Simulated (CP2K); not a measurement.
# Near-edge X-ray absorption of formylcyclopropane by TDDFT, part 3 of 3

Where do the core excitations of formylcyclopropane lie (C K edge), and which settings decide that?

CP2K 2026.2; core excitations of formylcyclopropane by linear-response TDDFT with core-valence separation.

So far. Step 5 (Another functional, C K edge): Against PBEh(45%) in aug-cc-pVDZ, the leading lines move by -11.83 eV (C2, to 269.81), -14.76 eV (C3, to 269.54) and -15.18 eV (C4, to 267.90); the strength of C2's goes from 0.0679 to 0.0366. The next line of C2 over the strength cut lies 1.94 eV higher, against 4.79. Step 6 (Another basis, C K edge): Against PBEh(45%) in aug-cc-pVDZ, the leading lines move by -0.26 eV (C2, to 281.38), +0.25 eV (C3, to 284.55) and -0.15 eV (C4, to 282.93).

## Step 7: Scalar relativity, C K edge

Level of this step: core excitations by linear-response TDDFT with core-valence separation, all-electron GAPW, PBEh(45%) (CP2K).

Changed: relativity from none to ZORA.

Input file run.inp:

```
&GLOBAL
  PROJECT mol
  RUN_TYPE ENERGY
  PRINT_LEVEL LOW
  PREFERRED_DIAG_LIBRARY SCALAPACK
&END GLOBAL
&FORCE_EVAL
  &DFT
    BASIS_SET_FILE_NAME EMSL_BASIS_SETS
    POTENTIAL_FILE_NAME POTENTIAL
    AUTO_BASIS RI_XAS MEDIUM
    CHARGE 0
    &MGRID
      CUTOFF 300
      REL_CUTOFF 50
      NGRIDS 5
    &END MGRID
    &QS
      METHOD GAPW
    &END QS
    &POISSON
      PERIODIC NONE
      PSOLVER WAVELET
    &END POISSON
    &SCF
      SCF_GUESS ATOMIC
      EPS_SCF 1.0E-07
      MAX_SCF 60
    &END SCF
    &RELATIVISTIC
      METHOD ZORA
      ZORA_TYPE MP
      TRANSFORMATION ATOM
    &END RELATIVISTIC
    &XC
      &XC_FUNCTIONAL
        &HYB_GGA_XC_PBEH
          _BETA 0.45
        &END HYB_GGA_XC_PBEH
      &END XC_FUNCTIONAL
      &HF
        FRACTION 0.45
        &MEMORY
          MAX_MEMORY 4800
        &END MEMORY
      &END HF
    &END XC
    &XAS_TDP
      &DONOR_STATES
        DEFINE_EXCITED BY_INDEX
        ATOM_LIST 2 3 4
        STATE_TYPES 1s 1s 1s
        N_SEARCH 5
        LOCALIZE
      &END DONOR_STATES
      TAMM_DANCOFF T
      N_EXCITED 30
      GRID C 150 200
      &KERNEL
        RI_REGION 3
        &XC_FUNCTIONAL
          &HYB_GGA_XC_PBEH
            _BETA 0.45
          &END HYB_GGA_XC_PBEH
        &END XC_FUNCTIONAL
        &EXACT_EXCHANGE
          FRACTION 0.45
        &END EXACT_EXCHANGE
      &END KERNEL
    &END XAS_TDP
    &LOCALIZE
    &END LOCALIZE
  &END DFT
  &SUBSYS
    &CELL
      ABC 12 12 12
      PERIODIC NONE
    &END CELL
    &TOPOLOGY
      &CENTER_COORDINATES
      &END CENTER_COORDINATES
    &END TOPOLOGY
    &COORD
      O     2.009371   -0.769677   -0.382265
      C     1.546186    0.225403    0.168263
      C     0.101757    0.514961    0.309217
      C    -0.853303   -0.674739    0.445296
      C    -0.831007    0.088487   -0.831461
      H     2.231139    0.989937    0.610023
      H    -0.149908    1.429196    0.845171
      H    -1.694473   -0.546466    1.124015
      H    -0.369170   -1.649843    0.455945
      H    -1.654925    0.762779   -1.058490
      H    -0.335668   -0.370040   -1.685714
    &END COORD
    &KIND O
      BASIS_SET aug-cc-pVDZ
      POTENTIAL ALL
    &END KIND
    &KIND C
      BASIS_SET aug-cc-pVDZ
      POTENTIAL ALL
    &END KIND
    &KIND H
      BASIS_SET aug-cc-pVDZ
      POTENTIAL ALL
    &END KIND
  &END SUBSYS
&END FORCE_EVAL
```

Run with:

```console
> OMP_NUM_THREADS=2 cp2k.psmp -i run.inp -o run.out
```

Numbers of over 12 decimals in the logs are rounded to 6 here.

What it wrote:

```text
 [... SCF ...]
 Total energy:                                              -231.153973
 [...]
  # Start of calculations for donor state of type 1s for atom   3 of kind C
    The following localized MO(s) have been associated with the donor state(s)
    based on the overlap with the components of a minimal STO basis:
                                             Spin   MO index     overlap(sum)
                                                1          3          0.98176
[...]
Mulliken population analysis retricted to the associated MO(s) yields:
                                                  Spin  MO index     charge
                                                     1         2      0.987
    Calculations done:
    First singlet XAS excitation energy (eV):                281.940965
  !===========================================================================!
  !     End of TDDFPT driven X-rays absorption spectroscopy calculations      !
  !===========================================================================!
 ENERGY| Total FORCE_EVAL ( QS ) energy [hartree]           -231.153973
```

It took 67 s on 2 threads of Arm Neoverse V1, shared host; peak memory 1.6 GiB; 2 min of CPU time.

Against PBEh(45%) in aug-cc-pVDZ, the leading lines move by +0.30 eV (C2, to 281.94), +0.29 eV (C3, to 284.59) and +0.29 eV (C4, to 283.37).

## Step 8: Another input, C K edge

In this try the input is made faulty on purpose, to show what that does.

Input file run.inp:

```
&GLOBAL
  PROJECT mol
  RUN_TYPE ENERGY
  PRINT_LEVEL LOW
  PREFERRED_DIAG_LIBRARY SCALAPACK
&END GLOBAL
&FORCE_EVAL
  &DFT
    BASIS_SET_FILE_NAME EMSL_BASIS_SETS
    POTENTIAL_FILE_NAME POTENTIAL
    AUTO_BASIS RI_XAS MEDIUM
    CHARGE 0
    &MGRID
      CUTOFF 300
      REL_CUTOFF 50
      NGRIDS 5
    &END MGRID
    &QS
      METHOD GAPW
    &END QS
    &POISSON
      PERIODIC NONE
      PSOLVER WAVELET
    &END POISSON
    &SCF
      SCF_GUESS RESTART
      EPS_SCF 1.0E-07
      MAX_SCF 60
    &END SCF
    &XC
      &XC_FUNCTIONAL
        &HYB_GGA_XC_PBEH
          _BETA 0.45
        &END HYB_GGA_XC_PBEH
      &END XC_FUNCTIONAL
      &HF
        FRACTION 0.45
        &MEMORY
          MAX_MEMORY 4800
        &END MEMORY
      &END HF
    &END XC
    &XAS_TDP
      &DONOR_STATES
        DEFINE_EXCITED BY_INDEX
        ATOM_LIST 2 3 4
        STATE_TYPES 1s 1s 1s
        N_SEARCH 5
        LOCALIZE
      &END DONOR_STATES
      TAMM_DANCOFF T
      N_EXCITED 30
      GRID C 10 15
      &KERNEL
        RI_REGION 3
        &XC_FUNCTIONAL
          &HYB_GGA_XC_PBEH
            _BETA 0.45
          &END HYB_GGA_XC_PBEH
        &END XC_FUNCTIONAL
        &EXACT_EXCHANGE
          FRACTION 0.45
        &END EXACT_EXCHANGE
      &END KERNEL
    &END XAS_TDP
    &LOCALIZE
    &END LOCALIZE
  &END DFT
  &SUBSYS
    &CELL
      ABC 12 12 12
      PERIODIC NONE
    &END CELL
    &TOPOLOGY
      &CENTER_COORDINATES
      &END CENTER_COORDINATES
    &END TOPOLOGY
    &COORD
      O     2.009371   -0.769677   -0.382265
      C     1.546186    0.225403    0.168263
      C     0.101757    0.514961    0.309217
      C    -0.853303   -0.674739    0.445296
      C    -0.831007    0.088487   -0.831461
      H     2.231139    0.989937    0.610023
      H    -0.149908    1.429196    0.845171
      H    -1.694473   -0.546466    1.124015
      H    -0.369170   -1.649843    0.455945
      H    -1.654925    0.762779   -1.058490
      H    -0.335668   -0.370040   -1.685714
    &END COORD
    &KIND O
      BASIS_SET aug-cc-pVDZ
      POTENTIAL ALL
    &END KIND
    &KIND C
      BASIS_SET aug-cc-pVDZ
      POTENTIAL ALL
    &END KIND
    &KIND H
      BASIS_SET aug-cc-pVDZ
      POTENTIAL ALL
    &END KIND
  &END SUBSYS
&END FORCE_EVAL
```

What it wrote:

```text
 [... SCF ...]
 Total energy:                                              -230.999703
 [...]
  # Start of calculations for donor state of type 1s for atom   3 of kind C
    The following localized MO(s) have been associated with the donor state(s)
    based on the overlap with the components of a minimal STO basis:
                                             Spin   MO index     overlap(sum)
                                                1          3          0.98955
[...]
Mulliken population analysis retricted to the associated MO(s) yields:
                                                  Spin  MO index     charge
                                                     1         2      0.993
    Calculations done:
    First singlet XAS excitation energy (eV):                281.648220
  !===========================================================================!
  !     End of TDDFPT driven X-rays absorption spectroscopy calculations      !
  !===========================================================================!
 ENERGY| Total FORCE_EVAL ( QS ) energy [hartree]           -230.999703
```

The job ended after 17 s (2 threads; peak memory 1.4 GiB).

The input has a fault: the atomic grid of the kernel is far too coarse. Against PBEh(45%) in aug-cc-pVDZ, the leading lines move by +0.01 eV (C2, to 281.65), +0.01 eV (C3, to 284.31) and +0.01 eV (C4, to 283.09).

```csv
atom,energy (eV),states,"strength, one atom"
"C2 (bonded to C, O and H)",281.65,1,0.0678
,286.44,1,0.0147
,287.50,1,0.0015
,287.64,1,0.0028
C3 (bonded to 3 C and H),284.31,1,0.0140
,285.40,1,0.0039
,285.58,1,0.0072
,285.95,1,0.0376
"C4 (bonded to 2 C and 2 H), 2 alike",283.09,1,0.0230
,284.37,1,0.0095
,284.96,1,0.0081
,285.27,1,0.0032
```

## Step 9: The C K edge level by level

```csv
level,exact exchange (%),C2 (eV),C3 (eV),C4 (eV)
PBE,0,269.81,269.54,267.90
PBEh(45%),45,281.64,284.30,283.08
PBEh(45%) + GW2X,45,288.43,289.98,288.99
```

Leading lines.

## Step 10: Results

| Property | Result |
| --- | --- |
| C 1s ionisation energy, PBEh(45%) + GW2X | C2 295.30, C3 292.27 and C4 292.36 eV |
| C K edge, leading lines, PBEh(45%) + GW2X | C2 288.43 eV, C3 289.98 eV and C4 288.99 eV |

What this shows: ZORA raises the C K line by 0.30 eV in this basis. At the C K edge the leading line of C2 moves from 269.8 eV (PBE) to 281.6 eV (PBEh(45%)); with GW2X it lies at 288.4 eV (PBEh(45%)). At PBEh(45%) + GW2X the leading lines run from C2 (bonded to C, O and H) to C3 (bonded to 3 C and H) over 1.55 eV. Lines are vertical, at one geometry, with no vibrational structure. GW2X ionisation energies and lines can be off by 1 to 2 eV either way, and a good line position may hide errors that cancel. These values hold no scalar relativity, about 0.1 eV for C 1s. Rydberg lines, and the discretised continuum above threshold, depend on the basis and the box.

[Banner, clock and machine lines of the logs are left out without a mark of their own.]

[Logs are printed without paths, hosts, clocks, repeated set-up lines and the standing remarks that a program may print on its own settings, such as how far it seeks lower states.]

[Hosts, paths, dates, database ids (printed as entryN), source tags and the programs' standing remarks are cut or masked in the printed files.]
